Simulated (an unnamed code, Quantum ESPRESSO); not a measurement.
# hBN, 3×3 cell, one N vacancy: simulated STM images, part 3 of 5

Aim: filled- and empty-state images of hBN, 3×3 cell, one N vacancy in the Tersoff-Hamann picture.

Quantum ESPRESSO 7.5; plane-wave DFT, PBE, GBRV ultrasoft pseudopotentials; geometry and cross-check by the unnamed code with PAW datasets.

So far. Step 2 (Relaxation with the unnamed code): The relaxation lowers the energy by 11 meV an atom. Step 4 (Potential by pp.x): The vacuum is flat to 0.1 meV/Å, so its level is well defined. Inside the slab the curve depends on the local part of the pseudopotentials; only the vacuum level has a meaning of its own.

### Step 5. Denser mesh at fixed density

An energy window needs more k-points and empty bands than the ground state, and tightly converged tails in the vacuum.

nscf.in reads:

```
&control
  prefix = 'nscf'
  outdir = './out'
  pseudo_dir = './pseudo'
  calculation = 'nscf'
/
&system
  ibrav = 0
  nat = 17
  ntyp = 2
  ecutwfc = 40
  ecutrho = 200
  occupations = 'smearing'
  smearing = 'gaussian'
  degauss = 0.01
  nbnd = 49
  nspin = 2
  starting_magnetization(1) = 0.17
/
&electrons
  conv_thr = 1e-09
  mixing_beta = 0.4
  electron_maxstep = 120
  mixing_mode = 'local-TF'
  diago_full_acc = .true.
/
ATOMIC_SPECIES
  N   14.0070  n_pbe_v1.2.uspp.F.UPF
  B   10.8100  b_pbe_v1.4.uspp.F.UPF
CELL_PARAMETERS angstrom
  7.53600000000000 0.00000000000000 0.00000000000000
  -3.76800000000000 6.52636744290000 0.00000000000000
  0.00000000000000 0.00000000000000 15.00000000000000
ATOMIC_POSITIONS crystal
  N   0.223405695768 0.440714598894 0.500000000000
  N   0.223405685376 0.782691143641 0.500000000000
  N   0.550642219791 0.109927690128 0.500000000000
  N   0.550642254332 0.440714584287 0.500000000000
  N   0.555555569475 0.777777801475 0.500000000000
  N   0.892618750164 0.109927671732 0.500000000000
  N   0.888888894055 0.444444467267 0.500000000000
  N   0.892618789604 0.782691120252 0.500000000000
  B   0.116916135296 0.216417122737 0.500000000000
  B   0.111548024783 0.555774001588 0.500000000000
  B   0.116916204531 0.900499068130 0.500000000000
  B   0.432834332790 0.216417148178 0.500000000000
  B   0.444810826211 0.556288294959 0.500000000000
  B   0.444810819983 0.888522466392 0.500000000000
  B   0.777559286445 0.221785260457 0.500000000000
  B   0.777559320195 0.555773996825 0.500000000000
  B   0.777044969001 0.888522451959 0.500000000000
K_POINTS automatic
  7 7 1 0 0 0
```

Started as:

```console
> cp -r out/scf.save out/nscf.save
> cp out/scf.xml out/nscf.xml
> OMP_NUM_THREADS=1 mpirun -n 4 pw.x -nk 1 -in nscf.in > nscf.out
```

What it wrote:

```text
[banner, memory and clock lines left out]
Program PWSCF v.7.5 starts
[citation notice left out]

[...]
Message from routine setup:
[...]
bravais-lattice index     =            0
     lattice parameter (alat)  =      14.2410  a.u.
     unit-cell volume          =    4978.5202 (a.u.)^3
     number of atoms/cell      =           17
     number of atomic types    =            2
     number of electrons       =        67.00
     number of Kohn-Sham states=           49
     kinetic-energy cutoff     =      40.0000  Ry
     charge density cutoff     =     200.0000  Ry
     Exchange-correlation=  SLA  PW   PBX  PBC
                           (   1   4   3   4   0   0   0)

[...]
PseudoPot. # 1 for N  read from file:
     ./pseudo/n_pbe_v1.2.uspp.F.UPF
     Pseudo is Ultrasoft + core correction, Zval =  5.0
     Generated by new atomic code, or converted to UPF format
     Using radial grid of  729 points,  4 beta functions with:
                l(1) =   0
                l(2) =   0
                l(3) =   1
                l(4) =   1
     Q(r) pseudized with  8 coefficients,  rinner =    0.900   0.900   0.900

     PseudoPot. # 2 for B  read from file:
     ./pseudo/b_pbe_v1.4.uspp.F.UPF
     Pseudo is Ultrasoft + core correction, Zval =  3.0
     Generated by new atomic code, or converted to UPF format
     Using radial grid of  781 points,  4 beta functions with:
                l(1) =   0
                l(2) =   0
                l(3) =   1
                l(4) =   1
     Q(r) pseudized with  8 coefficients,  rinner =    1.100   1.100   1.100

     atomic species   valence    mass     pseudopotential
     N                 5.00    14.00700     N ( 1.00)
     B                 3.00    10.81000     B ( 1.00)

     Starting magnetic structure
     atomic species   magnetization
     N               0.170
     B               0.000

     12 Sym. Ops. (no inversion) found ( 8 have fractional translation)

[...]
number of k points=     8  Gaussian smearing, width (Ry)=  0.0100
[...]
Dense  grid:   237697 G-vectors     FFT dimensions: (  72,  72, 128)

     Smooth grid:   170263 G-vectors     FFT dimensions: (  60,  60, 120)

     Generating pointlists ...
     new r_m :   0.0791 (alat units)  1.1267 (a.u.) for type    1
     new r_m :   0.0791 (alat units)  1.1267 (a.u.) for type    2

     The potential is recalculated from file :
     ./out/nscf.save/charge-density

     negative rho (up, down):  6.908E-04 8.113E-04
     Starting wfcs are   68 randomized atomic wfcs

     Band Structure Calculation
     Davidson diagonalization with overlap

     ethr =  1.49E-12,  avg # of iterations = 66.0

     End of band structure calculation

 ------ SPIN UP ------------

          k = 0.0000 0.0000 0.0000 ( 21267 PWs)   bands (ev):

   -21.2252 -19.5203 -19.5176 -19.5176 -19.4052 -19.4052 -18.4295 -17.7316
   -11.9783 -11.5462 -11.5462 -10.8999 -10.8999 -10.7516 -10.6540 -10.6540
    -9.5853  -9.5853  -8.8181  -7.5001  -7.3908  -7.3908  -7.1974  -6.4354
    -6.4354  -6.4135  -6.2966  -6.2966  -6.2193  -5.8223  -5.8223  -5.0434
    -3.8175  -0.7028   0.7253   0.7253   0.9699   0.9700   1.0796   1.9625
     2.3342   2.9992   2.9992   3.1970   3.1970   3.2179   4.1268   4.2611
     4.3159

          k = 0.0000 0.1650 0.0000 ( 21257 PWs)   bands (ev):

   -21.1865 -19.8682 -19.6734 -19.5230 -19.1943 -19.0698 -18.4139 -17.7983
   -12.1410 -11.6355 -11.5610 -11.3947 -10.9580 -10.5811 -10.4816 -10.1252
    -9.4706  -9.4325  -8.7636  -7.7074  -7.5244  -7.3440  -7.1967  -6.9300
    -6.6591  -6.4612  -6.2534  -5.9935  -5.8686  -5.8198  -5.8031  -4.9629
    -3.9259  -0.8104   0.7754   0.8007   0.8592   0.9101   1.1851   2.0174
     2.3245   2.4094   2.6376   3.0962   3.4815   3.5962   3.6630   4.0404
     4.0855

[...]
the Fermi energy is    -0.6302 ev
     (compare with:    -0.6165 eV, computed in scf)

[...]
```

Read from the output:

* Fermi energy: -0.6302 eV

### Step 6. States from -1 to 0 eV

plot_num = 10 sums |ψ|² between emin and emax. In the Tersoff-Hamann picture the current is taken as proportional to this sum, best at low bias; filled states show at negative sample bias.

ildos0.in reads:

```
&inputpp
  prefix = 'nscf'
  outdir = './out'
  filplot = 'ildos0.dat'
  plot_num = 10
  emin = -1.6302
  emax = -0.6302
/
```

Started as:

```console
> OMP_NUM_THREADS=1 mpirun -n 4 pp.x -in ildos0.in > ildos0.out
```

What it wrote:

```text
[banner, memory and clock lines left out]
Program POST-PROC v.7.5 starts

          URL

     ./out/nscf.save/

     IMPORTANT: XC functional enforced from input :
     Exchange-correlation= PBE
                           (   1   4   3   4   0   0   0)
     Any further DFT definition will be discarded
     Please, verify this is what you really want

     negative rho (up, down):  6.908E-04 8.113E-04

     Calling punch_plot, plot_num =  10
     Writing data to file  ildos0.dat
     Message from routine chdens:
     namelist plot not found or invalid, exiting
```

Numbers from this step:

| Quantity | Value |
| --- | --- |
| corrugation, -1 to 0 eV, current set at 3.5 Å | 2.773 Å |
| decay constant κ of the states from -1 to 0 eV (the density falls as exp(−2κz)) | 1.076 Å⁻¹ |

Window -1 to 0 eV. Planar mean of the window's density against height over the top atom:

| height over the top atom (Å) | planar mean of the window's density (e/Å³) |
| --- | --- |
| 1.50 | 0.00223 |
| 1.70 | 0.00144 |
| 1.90 | 9.3e-4 |
| 2.10 | 5.9e-4 |
| 2.30 | 3.8e-4 |
| 2.50 | 2.4e-4 |
| 2.70 | 1.6e-4 |
| 2.90 | 1.0e-4 |
| 3.10 | 6.6e-5 |
| 3.30 | 4.3e-5 |
| 3.50 | 2.8e-5 |
| 3.70 | 1.8e-5 |
| 3.90 | 1.2e-5 |
| 4.10 | 7.8e-6 |
| 4.30 | 5.1e-6 |
| 4.50 | 3.4e-6 |
| 4.70 | 2.2e-6 |
| 4.90 | 1.5e-6 |

Density over a1 and a2. Window -1 to 0 eV about the Fermi level; constant height, 2.5 Å over the top atom.

Values in units of 1e-3 e/Å³, 12 rows by 16 columns, each cell a mean:
```
0.6 1.0 1.2 1.0 0.6 0.2 0.0 0.0 0.0 0.0 0.0 0.0 0.0 0.0 0.0 0.2
0.4 0.6 0.6 0.3 0.1 0.0 0.0 0.1 0.0 0.0 0.0 0.1 0.0 0.0 0.0 0.2
0.2 0.2 0.1 0.0 0.0 0.0 0.0 0.0 0.0 0.0 0.0 0.0 0.0 0.0 0.0 0.1
0.0 0.0 0.0 0.0 0.0 0.0 0.0 0.0 0.0 0.0 0.0 0.0 0.0 0.0 0.0 0.0
0.0 0.0 0.0 0.0 0.0 0.0 0.0 0.1 0.1 0.0 0.0 0.0 0.0 0.0 0.0 0.0
0.0 0.0 0.0 0.0 0.0 0.0 0.0 0.0 0.0 0.0 0.0 0.0 0.0 0.0 0.0 0.0
0.0 0.0 0.0 0.0 0.0 0.0 0.0 0.0 0.0 0.0 0.0 0.0 0.0 0.0 0.0 0.0
0.0 0.1 0.1 0.2 0.3 0.3 0.3 0.3 0.2 0.1 0.0 0.0 0.0 0.0 0.0 0.0
0.1 0.3 0.6 0.9 1.0 1.0 0.9 0.6 0.3 0.1 0.0 0.0 0.0 0.0 0.0 0.0
0.3 0.8 1.3 1.6 1.7 1.6 1.2 0.7 0.3 0.1 0.0 0.0 0.0 0.0 0.0 0.1
0.6 1.1 1.7 2.0 1.9 1.5 0.9 0.4 0.1 0.0 0.0 0.0 0.0 0.0 0.0 0.2
0.7 1.2 1.7 1.7 1.4 0.8 0.3 0.1 0.0 0.0 0.0 0.0 0.0 0.0 0.0 0.2
```
Columns: a1 from 0 to 0.972; rows upwards: a2 from 0 to 0.972.

Density over a1 and a2. Window -1 to 0 eV about the Fermi level; constant height, 3.5 Å over the top atom.

Values in units of 1e-4 e/Å³, 12 rows by 16 columns, each cell a mean:
```
0.8 1.1 1.3 1.1 0.7 0.4 0.1 0.0 0.0 0.0 0.0 0.0 0.0 0.0 0.1 0.4
0.5 0.7 0.6 0.5 0.2 0.1 0.0 0.0 0.0 0.0 0.0 0.0 0.0 0.0 0.1 0.3
0.3 0.3 0.2 0.1 0.0 0.0 0.0 0.0 0.0 0.0 0.0 0.0 0.0 0.0 0.1 0.2
0.1 0.1 0.0 0.0 0.0 0.0 0.0 0.0 0.0 0.0 0.0 0.0 0.0 0.0 0.0 0.1
0.0 0.0 0.0 0.0 0.0 0.0 0.0 0.0 0.0 0.0 0.0 0.0 0.0 0.0 0.0 0.0
0.0 0.0 0.0 0.0 0.0 0.0 0.0 0.0 0.0 0.0 0.0 0.0 0.0 0.0 0.0 0.0
0.0 0.0 0.0 0.1 0.1 0.1 0.1 0.1 0.1 0.1 0.0 0.0 0.0 0.0 0.0 0.0
0.0 0.1 0.2 0.3 0.5 0.5 0.5 0.4 0.3 0.2 0.1 0.0 0.0 0.0 0.0 0.0
0.2 0.4 0.7 1.0 1.1 1.1 1.0 0.7 0.4 0.2 0.1 0.0 0.0 0.0 0.0 0.1
0.4 0.8 1.3 1.7 1.8 1.6 1.2 0.8 0.4 0.1 0.0 0.0 0.0 0.0 0.0 0.2
0.7 1.2 1.7 2.0 1.9 1.5 1.0 0.5 0.2 0.0 0.0 0.0 0.0 0.0 0.1 0.3
0.9 1.4 1.7 1.8 1.5 1.0 0.5 0.2 0.0 0.0 0.0 0.0 0.0 0.0 0.1 0.4
```
Columns: a1 from 0 to 0.972; rows upwards: a2 from 0 to 0.972.

Tip height over the top atom over a1 and a2. Window -1 to 0 eV about the Fermi level; constant current, set by the mean density at 3.5 Å.

Ten even steps from '0' (1.69 Å) to '9' (4.36 Å), each cell a mean:
```
889999999888765322333333333333223677
888899888877532233333333333333223677
788888887763222333333222333333211567
777777765311233333321122333332210566
666666541112333332210122333332210356
555542001223333322111223333332210045
332211122333333332222333333332211023
111112233333333333333333333332221100
011222333333333333333333333332221100
112223333333333333333333333322211101
122222222222222222222222222222111111
111111110011222221100011111111111111
111111034445555554433001111111111111
012345666777777777665542100011111100
245667778888888887776553100111111100
456778888999998888776653111122221113
677888999999999988776541112222221035
778899999999999988765301222332211046
788999999999999887764012233332210256
889999999999998877520122333332210567
889999999999988764112233333332210567
889999999999887631223333333332211677
```
Columns: a1 from 0 to 0.972; rows upwards: a2 from 0 to 0.972.

Density of the states in the window in the ca plane at fractional y = 0.216, with atoms of B within 0.2 Å of it.

Ten steps, logarithmic in the rise over the least value, from '0' (-0.01 × 1e-2 Å⁻³) to '9' (8.38 × 1e-2 Å⁻³), each cell a mean:
```
000000000000000000010011000000000000000000
000000000000000000121021100000000000000000
000000000000000001232133200000000000000000
000000000000000002344244210000000000000000
000000000000000012355454310000000000000000
000000000000000001344244210000000000000000
000000000000000001232132100000000000000000
000000000000000000121021100000000000000000
000000000000000000111011100000000000000000
000000000000000123453144321100000000000000
000000000000001235677587642110000000000000
000000000000001346799898753210000000000000
000000000000012346898698754211000000000000
000000000000012356786478754321000000000000
000000000000012356775267654321000000000000
000000000000012356775267654321000000000000
000000000000012356786478754311000000000000
000000000000012346898798754211000000000000
000000000000001246799898753210000000000000
000000000000001234677577542100000000000000
000000000000000112343144321000000000000000
```
Columns run along c (15.0 Å), rows up along a (7.5 Å). Atoms in or near the plane, at fractional coordinates: B at (0.50, 0.12), B at (0.50, 0.43), B at (0.50, 0.78).

Shared out to the nearest atoms, the density of the states in the window has 80 % on B; its largest share on one atom is 20 % (B12), and it takes 9 of the 17 atoms to pass 80 %.

### Step 7. Image for the window 0 to 1 eV

ildos1.in reads:

```
&inputpp
  prefix = 'nscf'
  outdir = './out'
  filplot = 'ildos1.dat'
  plot_num = 10
  emin = -0.6302
  emax = 0.3698
/
```

Started as:

```console
> OMP_NUM_THREADS=1 mpirun -n 4 pp.x -in ildos1.in > ildos1.out
```

Read from the output:

* corrugation, 0 to 1 eV, current set at 3.5 Å: 2.210 Å
* decay constant κ of the states from 0 to 1 eV (the density falls as exp(−2κz)): 0.9341 Å⁻¹

Window 0 to 1 eV. The planar mean of the window's density by height over the top atom:

| height over the top atom (Å) | planar mean of the window's density (e/Å³) |
| --- | --- |
| 1.50 | 0.00287 |
| 1.70 | 0.00191 |
| 1.90 | 0.00128 |
| 2.10 | 8.6e-4 |
| 2.30 | 5.8e-4 |
| 2.50 | 3.9e-4 |
| 2.70 | 2.7e-4 |
| 2.90 | 1.8e-4 |
| 3.10 | 1.2e-4 |
| 3.30 | 8.6e-5 |
| 3.50 | 5.9e-5 |
| 3.70 | 4.1e-5 |
| 3.90 | 2.9e-5 |
| 4.10 | 2.0e-5 |
| 4.30 | 1.4e-5 |
| 4.50 | 1.0e-5 |
| 4.70 | 7.0e-6 |
| 4.90 | 5.0e-6 |

Density over a1 and a2. Window 0 to 1 eV about the Fermi level; constant height, 2.5 Å over the top atom.

Ten even steps from '_' (0.04 × 1e-3 e/Å³) to '@' (2.04 × 1e-3 e/Å³), each cell a mean:
```
--==++**########**++==--::..________________________________________..::
--==++********++==--::..____________________________________________..::
----====++====--::....______________________________________________..::
::::------::::....__________________________________________________....
..::::::......______________________________________________________....
........______________________________________________________________..
________________________________________________________________________
________________________________________________________________________
________________________________________________________________________
________________________________________________________________________
________________________________________________________________________
________________________________________________________________________
________________________________________________________________________
__________..............::::::..............____________________________
____......::::----------------------::::......__________________________
__....::--====++++++++++++++++++====--::......__________________________
..::--==++++**##############****++==--::....__________________________..
::--==++**##%%%%@@@@@@@@%%%%##**++==::::..____________________________..
::--++**##%%@@@@@@@@@@@@%%##**++==--::..____________________________....
--==++##%%@@@@@@@@@@@@%%##**++--::....______________________________..::
--==++##%%@@@@@@@@%%%%##++==--::..__________________________________..::
--==++##%%%%@@%%%%##**++--::....____________________________________..::
```
Columns: a1 from 0 to 0.972; rows upwards: a2 from 0 to 0.972.

Density over a1 and a2. Window 0 to 1 eV about the Fermi level; constant height, 3.5 Å over the top atom.

Ten even steps from '0' (0.15 × 1e-4 e/Å³) to '9' (2.23 × 1e-4 e/Å³), each cell a mean:
```
456677776543321100000000000000001123
445666654432110000000000000000001123
344554443221000000000000000000001123
333333322110000000000000000000001122
222222211000000000000000000000001112
222111110000000000000000000000001111
111111100000000000000000000000011111
111110000000000000000000000000011111
111100000000000000000000000000111111
111100000000000000000000000001111111
111100000000000000000000000111111111
111111111100000000001111111111111111
111111111111111111111111111111111111
111112222222222222222111111111111111
111223334444444443322211111111111111
122334455666665554332211111111111111
223455677777776654432211111111111111
234567888998877654322111100000011112
345678999999876543221110000000001122
356788999998765432111000000000001123
456789999887654321100000000000001123
456788888765432210000000000000001123
```
Columns: a1 from 0 to 0.972; rows upwards: a2 from 0 to 0.972.

Tip height over the top atom over a1 and a2. Window 0 to 1 eV about the Fermi level; constant current, set by the mean density at 3.5 Å.

Ten even steps from '_' (2.01 Å) to '@' (4.10 Å), each cell a mean:
```
%%%%@@@@@@@@@@@@@@@@%%%%####**++==------================----====++**##%%
%%%%%%@@@@@@@@%%%%%%####**++====----------------------------====++**####
%%%%%%%%%%%%%%%%%%##****++==--------------::::--------------====++**####
##%%%%%%%%%%######**++====------------::....::::------------====++**####
############****++++========--------::..__..::--------========++++****##
######********++++==========------::::....::::----============++++******
**********++++++++==========--------::::--------==========++++++++******
**++++++++++++++++==========----------------==========++++++++++++++++**
++++++++++++++++++==========------------==========++++++++++++++++++++++
++++++++++++++++++========--------------========++++++++++++++++++++++++
++++++++++++++++++==========--------==========++++++++++++++++++++++++++
++++++++++++++++++++++++++++++++++++++++++++++++++++++++++++++++++++++++
++++++++****************************************++++++++++++++++++++++++
++********################################********++++++++++++++++++++++
******######%%%%%%%%%%%%%%%%%%%%%%%%%%######******++++++++++++++++++++**
**######%%%%%%%%@@@@@@@@@@@@@@%%%%%%%%%%####******++++++++++++++++++****
####%%%%%%@@@@@@@@@@@@@@@@@@@@@@%%%%%%%%####****++++++++++++++++++******
##%%%%%%@@@@@@@@@@@@@@@@@@@@@@@@%%%%%%####****++++++++++++++++++++****##
%%%%%%@@@@@@@@@@@@@@@@@@@@@@@@@@%%%%####**++++++++++++++++++++++++**####
%%%%@@@@@@@@@@@@@@@@@@@@@@@@%%%%%%##****++++====++++++++======++++**####
%%%%@@@@@@@@@@@@@@@@@@@@@@%%%%####**++++======================++++**####
%%%%@@@@@@@@@@@@@@@@@@@@%%%%##****++============================++**##%%
```
Columns: a1 from 0 to 0.972; rows upwards: a2 from 0 to 0.972.

(Part 3 of 5 ends here.)

[Logs are printed without paths, hosts, clocks, repeated set-up lines and the standing remarks that a program may print on its own settings, such as how far it seeks lower states.]

[Hosts, paths, dates, database ids (printed as entryN), source tags and the programs' standing remarks are cut or masked in the printed files.]

[Maps of the electrostatic potential energy from the unnamed code leave out the sawtooth potential of an applied field or a dipole correction, so their vacuum need not be flat; planar profiles and work functions include it.]
